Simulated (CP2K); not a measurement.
## Inner-shell spectrum of pyrazine

Where do the core excitations of pyrazine lie (C K edge), and which settings decide that?

Main program and level: CP2K 2026.2; linear-response TDDFT with core-valence separation, all-electron GAPW.

### Step 1. The starting structure

Bond lengths: C1–C2 1.385 Å, C2–N3 1.353 Å, N3–C4 1.353 Å, C4–C5 1.385 Å, C1–N6 1.353 Å, C5–N6 1.353 Å, C1–H7 1.084 Å, C2–H8 1.084 Å, C4–H9 1.084 Å, C5–H10 1.084 Å. Angles: C1–C2–N3 122.4°, C1–C2–H8 121.5°, N3–C2–H8 116.1°, C2–C1–N6 122.4°, C2–C1–H7 121.5°, N6–C1–H7 116.1°, C2–N3–C4 115.2°, N3–C4–C5 122.4°, N3–C4–H9 116.1°, C5–C4–H9 121.5°, C4–C5–N6 122.4°, C4–C5–H10 121.5°, N6–C5–H10 116.1°, C1–N6–C5 115.2°.

### Step 2. Geometry

The start structure is a rough guess, built from the bonding pattern.

Contents of run.inp:

```
&GLOBAL
  PROJECT mol
  RUN_TYPE GEO_OPT
  PRINT_LEVEL LOW
  PREFERRED_DIAG_LIBRARY SCALAPACK
&END GLOBAL
&MOTION
  &GEO_OPT
    OPTIMIZER BFGS
    MAX_ITER 60
    MAX_FORCE 6.0E-4
    MAX_DR 6.0E-3
    RMS_DR 3.0E-3
  &END GEO_OPT
&END MOTION
&FORCE_EVAL
  &DFT
    BASIS_SET_FILE_NAME BASIS_MOLOPT_UZH
    POTENTIAL_FILE_NAME POTENTIAL_UZH
    CHARGE 0
    &MGRID
      CUTOFF 320
      REL_CUTOFF 40
    &END MGRID
    &SCF
      EPS_SCF 1.0E-6
      MAX_SCF 60
    &END SCF
    &XC
      &XC_FUNCTIONAL PBE
      &END XC_FUNCTIONAL
    &END XC
  &END DFT
  &SUBSYS
    &CELL
      ABC 12 12 12
      PERIODIC XYZ
    &END CELL
    &TOPOLOGY
      &CENTER_COORDINATES
      &END CENTER_COORDINATES
    &END TOPOLOGY
    &COORD
      C     1.109200   -0.743000    0.036900
      C     1.171600    0.640700    0.020900
      N     0.063900    1.416300   -0.016400
      C    -1.109200    0.743000   -0.036900
      C    -1.171600   -0.640700   -0.020900
      N    -0.063900   -1.416300    0.016400
      H     2.006200   -1.350500    0.066800
      H     2.119800    1.165500    0.037700
      H    -2.006200    1.350500   -0.066800
      H    -2.119800   -1.165500   -0.037700
    &END COORD
    &KIND C
      BASIS_SET TZV2P-MOLOPT-PBE-GTH-q4
      POTENTIAL GTH-PBE-q4
    &END KIND
    &KIND N
      BASIS_SET TZV2P-MOLOPT-PBE-GTH-q5
      POTENTIAL GTH-PBE-q5
    &END KIND
    &KIND H
      BASIS_SET TZV2P-MOLOPT-PBE-GTH-q1
      POTENTIAL GTH-PBE-q1
    &END KIND
  &END SUBSYS
&END FORCE_EVAL
```

Launch:

```console
$ OMP_NUM_THREADS=4 cp2k.psmp -i run.inp -o run.out
```

Numbers of over 12 decimals in the logs are rounded to 6 here.

Log:

```text
 [... set-up and first SCF ...]
    13 DIIS/Diag.  0.11E-05    0.9     0.00000069       -44.9883410439 -2.58E-11
  *** SCF run converged in    13 steps ***
  Electronic density on regular grids:        -30.0000000001       -0.0000000001
  Core density on regular grids:               29.9999999980       -0.0000000020
  Total charge density on r-space grids:       -0.0000000021
  Total charge density g-space grids:          -0.0000000021
  Overlap energy of the core charge distribution:               2.30236e-06
[...]
Total charge density on r-space grids:       -0.0000000020
  Total charge density g-space grids:          -0.0000000020
  Overlap energy of the core charge distribution:               1.89896e-06
  Self energy of the core charge distribution:               -108.647102
  Core Hamiltonian energy:                                     33.139718
  Hartree energy:                                              43.902901
  Exchange-correlation energy:                                -13.384645
  Total energy:                                               -44.989126
 ENERGY| Total FORCE_EVAL ( QS ) energy [hartree]            -44.989126
```

The job ended after 58 s (4 threads of Arm Neoverse V1, shared host; peak memory 1.1 GiB).

The optimisation converged. Bond lengths (Å): C1–C2 1.398, C1–N6 1.342, C2–N3 1.343, N3–C4 1.342, C4–C5 1.398, C5–N6 1.343, C–H 1.093.

### Step 3. C K edge, PBEh(45%), aug-cc-pVDZ

One atom of each bonding pattern is excited: C1 (bonded to C, N and H), counted 4 times.

Contents of run.inp:

```
&GLOBAL
  PROJECT mol
  RUN_TYPE ENERGY
  PRINT_LEVEL LOW
  PREFERRED_DIAG_LIBRARY SCALAPACK
&END GLOBAL
&FORCE_EVAL
  &DFT
    BASIS_SET_FILE_NAME EMSL_BASIS_SETS
    POTENTIAL_FILE_NAME POTENTIAL
    AUTO_BASIS RI_XAS MEDIUM
    CHARGE 0
    &MGRID
      CUTOFF 300
      REL_CUTOFF 50
      NGRIDS 5
    &END MGRID
    &QS
      METHOD GAPW
    &END QS
    &POISSON
      PERIODIC NONE
      PSOLVER WAVELET
    &END POISSON
    &SCF
      SCF_GUESS ATOMIC
      EPS_SCF 1.0E-07
      MAX_SCF 60
    &END SCF
    &XC
      &XC_FUNCTIONAL
        &HYB_GGA_XC_PBEH
          _BETA 0.45
        &END HYB_GGA_XC_PBEH
      &END XC_FUNCTIONAL
      &HF
        FRACTION 0.45
        &MEMORY
          MAX_MEMORY 6000
        &END MEMORY
      &END HF
    &END XC
    &XAS_TDP
      &DONOR_STATES
        DEFINE_EXCITED BY_INDEX
        ATOM_LIST 1
        STATE_TYPES 1s
        N_SEARCH 6
        LOCALIZE
      &END DONOR_STATES
      TAMM_DANCOFF T
      N_EXCITED 30
      GRID C 150 200
      &KERNEL
        RI_REGION 3
        &XC_FUNCTIONAL
          &HYB_GGA_XC_PBEH
            _BETA 0.45
          &END HYB_GGA_XC_PBEH
        &END XC_FUNCTIONAL
        &EXACT_EXCHANGE
          FRACTION 0.45
        &END EXACT_EXCHANGE
      &END KERNEL
    &END XAS_TDP
    &LOCALIZE
    &END LOCALIZE
  &END DFT
  &SUBSYS
    &CELL
      ABC 13 13 13
      PERIODIC NONE
    &END CELL
    &TOPOLOGY
      &CENTER_COORDINATES
      &END CENTER_COORDINATES
    &END TOPOLOGY
    &COORD
      C     1.106434   -0.746734    0.040622
      C     1.165447    0.650305    0.017777
      N     0.059523    1.411278   -0.025549
      C    -1.106434    0.746734   -0.040622
      C    -1.165447   -0.650305   -0.017777
      N    -0.059523   -1.411278    0.025549
      H     2.016957   -1.350186    0.070492
      H     2.126305    1.170465    0.035292
      H    -2.016957    1.350186   -0.070492
      H    -2.126305   -1.170465   -0.035292
    &END COORD
    &KIND C
      BASIS_SET aug-cc-pVDZ
      POTENTIAL ALL
    &END KIND
    &KIND N
      BASIS_SET aug-cc-pVDZ
      POTENTIAL ALL
    &END KIND
    &KIND H
      BASIS_SET aug-cc-pVDZ
      POTENTIAL ALL
    &END KIND
  &END SUBSYS
&END FORCE_EVAL
```

Log:

```text
[banner, memory and clock lines left out]
 [... set-up lines ...]
 [... banner ...]
 TOTAL NUMBERS AND MAXIMUM NUMBERS
  Total number of            - Atomic kinds:                                   3
                             - Atoms:                                         10
                             - Shell sets:                                    68
                             - Shells:                                        74
                             - Primitive Cartesian functions:                130
                             - Cartesian basis functions:                    186
                             - Spherical basis functions:                    174
  Maximum angular momentum of the orbital basis functions:                     2
 SCF PARAMETERS         Density guess:                                    ATOMIC
                        max_scf:                                              60
                        max_scf_history:                                       0
                        max_diis:                                              4
                        eps_scf:                                        1.00E-07
                        eps_scf_history:                                0.00E+00
                        eps_diis:                                       1.00E-01
                        eps_eigval:                                     1.00E-05
                        level_shift [a.u.]:                             0.000000
                        Mixing method:                           DIRECT_P_MIXING
                        No outer SCF
 Extrapolation method: initial_guess
 Number of electrons:                                                         42
 Number of occupied orbitals:                                                 21
 Number of molecular orbitals:                                                21
 Number of orbital functions:                                                174
 Number of independent orbital functions:                                    174
 SCF WAVEFUNCTION OPTIMIZATION
  Step     Update method      Time    Convergence         Total energy    Change
     1 P_Mix/Diag. 0.40E+00    8.6     0.40792390      -265.8831133359 -2.66E+02
     2 P_Mix/Diag. 0.40E+00    2.2     0.19068345      -264.9358340447  9.47E-01
     3 P_Mix/Diag. 0.40E+00    2.2     0.11067782      -264.5028581232  4.33E-01
     4 P_Mix/Diag. 0.40E+00    2.0     0.09064681      -264.2941279138  2.09E-01
     5 DIIS/Diag.  0.66E-02    2.0     0.10301615      -264.1878844565  1.06E-01
     6 P_Mix/Diag. 0.40E+00    2.0     0.00235859      -264.0567025664  1.31E-01
     7 DIIS/Diag.  0.26E-03    2.0     0.00278119      -264.0567098255 -7.26E-06
     8 DIIS/Diag.  0.29E-03    2.1     0.00065673      -264.0567221633 -1.23E-05
     9 DIIS/Diag.  0.76E-03    2.1     0.00109667      -264.0567208597  1.30E-06
    10 DIIS/Diag.  0.32E-04    2.1     0.00003594      -264.0567224309 -1.57E-06
    11 DIIS/Diag.  0.27E-04    2.1     0.00003229      -264.0567224316 -7.15E-10
    12 DIIS/Diag.  0.32E-05    2.2     0.00000206      -264.0567224329 -1.27E-09
    13 DIIS/Diag.  0.14E-05    2.1     0.00000089      -264.0567224329 -1.75E-11
    14 DIIS/Diag.  0.11E-05    2.0     0.00000040      -264.0567224329 -7.96E-13
    15 DIIS/Diag.  0.16E-06    2.1     0.00000011      -264.0567224329 -1.19E-12
    16 DIIS/Diag.  0.12E-07    2.0     0.00000002      -264.0567224329 -1.71E-13
  *** SCF run converged in    16 steps ***
  Electronic density on regular grids:        -30.8097581717       11.1902418283
  Core density on regular grids:               42.0000000000       -0.0000000000
  Hard and soft densities (Lebedev):         -212.8203953524     -201.6301532275
  Total Rho_soft + Rho1_hard - Rho1_soft      -42.0000002966
  Total charge density (r-space):              -0.0000002966
  Total Rho_soft + Rho0_soft (g-space):        -0.0000003556
  Overlap energy of the core charge distribution:               6.9972e-06
  Self energy of the core charge distribution:               -217.692036
  Core Hamiltonian energy:                                    -42.394199
  Hartree energy:                                              82.969519
  Exchange-correlation energy:                                 -8.211325
  Hartree-Fock Exchange energy:                               -15.884008
  GAPW| Exc from hard and soft atomic rho1:                   -12.558810
  GAPW| local Eh = 1 center integrals:                        -50.285871
  Total energy:                                              -264.056722
  !===========================================================================!
  !                              XAS TDP                                      !
  !    Starting TDDFPT driven X-rays absorption spectroscopy calculations     !
  !===========================================================================!
  # Create and initialize the XAS_TDP environment
 LOCALIZE| The spread relative to a set of orbitals is computed
 LOCALIZE| Orbitals to be localized: Those with index between          1 and        6
 LOCALIZE| Spread defined by the Berry phase operator
 LOCALIZE| Optimal unitary transformation generated by Jacobi algorithm
  XAS_TDP| Reference calculation: Restricted Closed-Shell Kohn-Sham
  XAS_TDP| Tamm-Dancoff Approximation (TDA): On
  XAS_TDP| Transition Dipole Representation: VELOCITY
  XAS_TDP| EPS_PGF_XAS: 1.0E-05 (= EPS_PGF_ORB)
  XAS_TDP| EPS_FILTER: 1.0E-10
  XAS_TDP| Radial Grid(s) Info: Kind,  na,  nr
                                   C, 150, 200
  XAS_TDP| RI Region's Radius:  3.00 Ang
  XAS_TDP| XC Kernel Functional(s) used for the kernel:
 [... set-up lines ...]
  XAS_TDP| Exact Exchange Kernel: Yes
  EXACT_EXCHANGE| Scale: 0.450
  EXACT_EXCHANGE| Potential : Coulomb
  EXACT_EXCHANGE| EPS_SCREENING: 1.0E-08
  XAS_TDP| Overlap matrix occupation:  1.00
  # Localizing core orbitals for better identification
    Spread Functional     sum_in -w_i ln(|z_in|^2)    sum_in w_i(1-|z_in|^2)
                          sum_in w_i(1-|z_in|^2)/n
    Initial Spread (Berry) :                42.6526621054       36.0571816609
                                             6.0095302768
    Localization by iterative Jacobi rotation
    Localization  for spin   1 converged in      4 iterations
    Spread Functional     sum_in -w_i ln(|z_in|^2)    sum_in w_i(1-|z_in|^2)
                          sum_in w_i(1-|z_in|^2)/n
    Total Spread (Berry) :                   0.5355044188        0.5349726522
                                             0.0891621087
  # Diagonalize localized MOs wrt the KS matrix in the subspace of each excited
    atom for better donor state identification.
  # Assign the relevant subset of the    6  lowest energy MOs to excited atoms
                    Associated    Associated        Distance to   MO spread (Ang^2)
  Spin  MO index    atom index     atom kind    MO center (Ang)   -w_i ln(|z_ij|^2)
     1         5             1             C          6.511E-05           2.757E-02
  # Integrating the xc kernel on the atomic grids ...
      Excited atom, natoms in RI_REGION:
                 1                    8
  # Computing the RI 3-center Coulomb integrals ...
  # Computing the RI 3-center Exchange integrals for batch    1(/   1) of 1 atoms of kind: C
  # Start of calculations for donor state of type 1s for atom   1 of kind C
    The following localized MO(s) have been associated with the donor state(s)
    based on the overlap with the components of a minimal STO basis:
                                             Spin   MO index     overlap(sum)
                                                1          5          0.99171
    The next best overlap for spin 1 is 0.00000 for MO with index    1
    Mulliken population analysis retricted to the associated MO(s) yields:
                                                  Spin  MO index     charge
                                                     1         5      0.992
    Calculations done:
    First singlet XAS excitation energy (eV):                281.605343
  !===========================================================================!
  !     End of TDDFPT driven X-rays absorption spectroscopy calculations      !
  !===========================================================================!
 ENERGY| Total FORCE_EVAL ( QS ) energy [hartree]           -264.056722
```

Elapsed: 47 s, on 4 threads; peak memory 2 GiB.

174 basis functions. The leading line of an atom is its first one with 35 % of the strongest within 2.5 eV of its lowest line over the strength cut. The first lines with a strength over 0.0015, states within 0.01 eV together:

```tsv
atom	energy (eV)	states	strength, one atom
C1 (bonded to C, N and H), 4 alike	281.61	1	0.0522
	283.35	1	0.0037
	285.38	1	0.0125
	286.45	1	0.0028
	287.02	2	0.0069
	287.61	1	0.0042
	288.22	1	0.0069
```

On this uncorrected scale the thresholds (GW2X ionisation energy less its shift, from the run below) lie at C1 287.4 eV; lines above them are discretised continuum.

Broadened with Gaussians of full width 0.5 eV, alike atoms added (oscillator strength per eV; rows of zeros left out):

```tsv
E (eV)	sum
281.00	0.007
281.25	0.098
281.50	0.346
281.75	0.310
282.00	0.070
282.25	0.004
282.75	0.001
283.00	0.007
283.25	0.025
283.50	0.022
283.75	0.005
284.75	0.001
285.00	0.019
285.25	0.078
285.50	0.080
285.75	0.021
286.00	0.004
286.25	0.014
286.50	0.027
286.75	0.037
287.00	0.056
287.25	0.041
287.50	0.036
287.75	0.038
288.00	0.053
288.25	0.073
288.50	0.058
288.75	0.051
289.00	0.027
289.25	0.025
289.50	0.052
289.75	0.083
290.00	0.056
290.25	0.025
290.50	0.011
290.75	0.008
291.00	0.036
291.25	0.067
291.50	0.084
291.75	0.087
292.00	0.069
292.25	0.052
```

### Step 4. GW2X correction, C K edge

Changed: GW2X switched on. The orbitals of the earlier run with this functional and basis are copied in, so most of the SCF is skipped.

Changes to run.inp since step 3:

```diff
@@ -25,3 +25,3 @@
     &SCF
-      SCF_GUESS ATOMIC
+      SCF_GUESS RESTART
       EPS_SCF 1.0E-07
@@ -64,2 +64,4 @@
       &END KERNEL
+      &GW2X
+      &END GW2X
     &END XAS_TDP
```

Log:

```text
 [... SCF ...]
 Total energy:                                              -264.056722
 [...]
  # Start of calculations for donor state of type 1s for atom   1 of kind C
    The following localized MO(s) have been associated with the donor state(s)
    based on the overlap with the components of a minimal STO basis:
                                             Spin   MO index     overlap(sum)
                                                1          5          0.99171
    The next best overlap for spin 1 is 0.00000 for MO with index    1
    Mulliken population analysis retricted to the associated MO(s) yields:
                                                  Spin  MO index     charge
                                                     1         5      0.992
    - GW2X correction for donor MO with spin  1 and MO index    5:
                             iteration                convergence (eV)
                                     1                       11.199724
                                     2                        2.145210
                                     3                        0.030049
                                     4                        0.000005
      Final GW2X shift for this donor MO (eV):   5.727160
    Calculations done:
    First singlet XAS excitation energy (eV):                287.332504
    Ionization potentials for XPS (GW2X):                    293.139762
  !===========================================================================!
  !     End of TDDFPT driven X-rays absorption spectroscopy calculations      !
  !===========================================================================!
 ENERGY| Total FORCE_EVAL ( QS ) energy [hartree]           -262.700375
```

Elapsed: 16 s, on 4 threads; peak memory 1.9 GiB.

The closing ENERGY line (-262.700 Ha) differs from the SCF total energy (-264.057 Ha); it is printed after the GW2X step and isn't used here.

Against PBEh(45%) in aug-cc-pVDZ, the leading line moves by +5.72 eV, to 287.33 eV.

```tsv
atom	GW2X shift (eV)	core ionisation energy (eV)	leading line (eV)	term value (eV)
C1	5.73	293.14	287.33	5.81
```

### Step 5. Another basis, C K edge

Changed: basis from aug-cc-pVDZ to aug-pc-1.

Changes to run.inp since step 3:

```diff
@@ -90,3 +90,3 @@
     &KIND C
-      BASIS_SET aug-cc-pVDZ
+      BASIS_SET aug-pc-1
       POTENTIAL ALL
@@ -94,3 +94,3 @@
     &KIND N
-      BASIS_SET aug-cc-pVDZ
+      BASIS_SET aug-pc-1
       POTENTIAL ALL
@@ -98,3 +98,3 @@
     &KIND H
-      BASIS_SET aug-cc-pVDZ
+      BASIS_SET aug-pc-1
       POTENTIAL ALL
```

Log:

```text
 [... SCF ...]
 Total energy:                                              -263.980119
 [...]
  # Start of calculations for donor state of type 1s for atom   1 of kind C
    The following localized MO(s) have been associated with the donor state(s)
    based on the overlap with the components of a minimal STO basis:
                                             Spin   MO index     overlap(sum)
                                                1          5          0.99205
    The next best overlap for spin 1 is 0.00000 for MO with index    1
    Mulliken population analysis retricted to the associated MO(s) yields:
                                                  Spin  MO index     charge
                                                     1         5      0.992
    Calculations done:
    First singlet XAS excitation energy (eV):                281.329413
  !===========================================================================!
  !     End of TDDFPT driven X-rays absorption spectroscopy calculations      !
  !===========================================================================!
 ENERGY| Total FORCE_EVAL ( QS ) energy [hartree]           -263.980119
```

Wall time 47 s (4 threads); peak memory 2 GiB.

Against PBEh(45%) in aug-cc-pVDZ, the leading line moves by -0.28 eV, to 281.33 eV; the strength of C1's goes from 0.0522 to 0.0551.

```tsv
atom	energy (eV)	states	strength, one atom
C1 (bonded to C, N and H), 4 alike	281.33	1	0.0551
	283.09	1	0.0037
	285.12	1	0.0127
	286.15	1	0.0029
```

### Step 6. The C K edge level by level

```tsv
level	exact exchange (%)	C1 (eV)
PBEh(45%)	45	281.61
PBEh(45%) + GW2X	45	287.33
```

Leading lines.

### Step 7. Summary of results

```json
{
  "C 1s ionisation energy, PBEh(45%) + GW2X": "C1 293.14 eV",
  "C K edge, leading lines, PBEh(45%) + GW2X": "C1 287.33 eV"
}
```

What this shows: Lines are vertical, at one geometry, with no vibrational structure. GW2X ionisation energies and lines can be off by 1 to 2 eV either way, and a good line position may hide errors that cancel. These values hold no scalar relativity, about 0.1 eV for C 1s. Rydberg lines, and the discretised continuum above threshold, depend on the basis and the box.

[Banner, clock and machine lines of the logs are left out without a mark of their own.]

[Logs are printed without paths, hosts, clocks, repeated set-up lines and the standing remarks that a program may print on its own settings, such as how far it seeks lower states.]

[Hosts, paths, dates, database ids (printed as entryN), source tags and the programs' standing remarks are cut or masked in the printed files.]
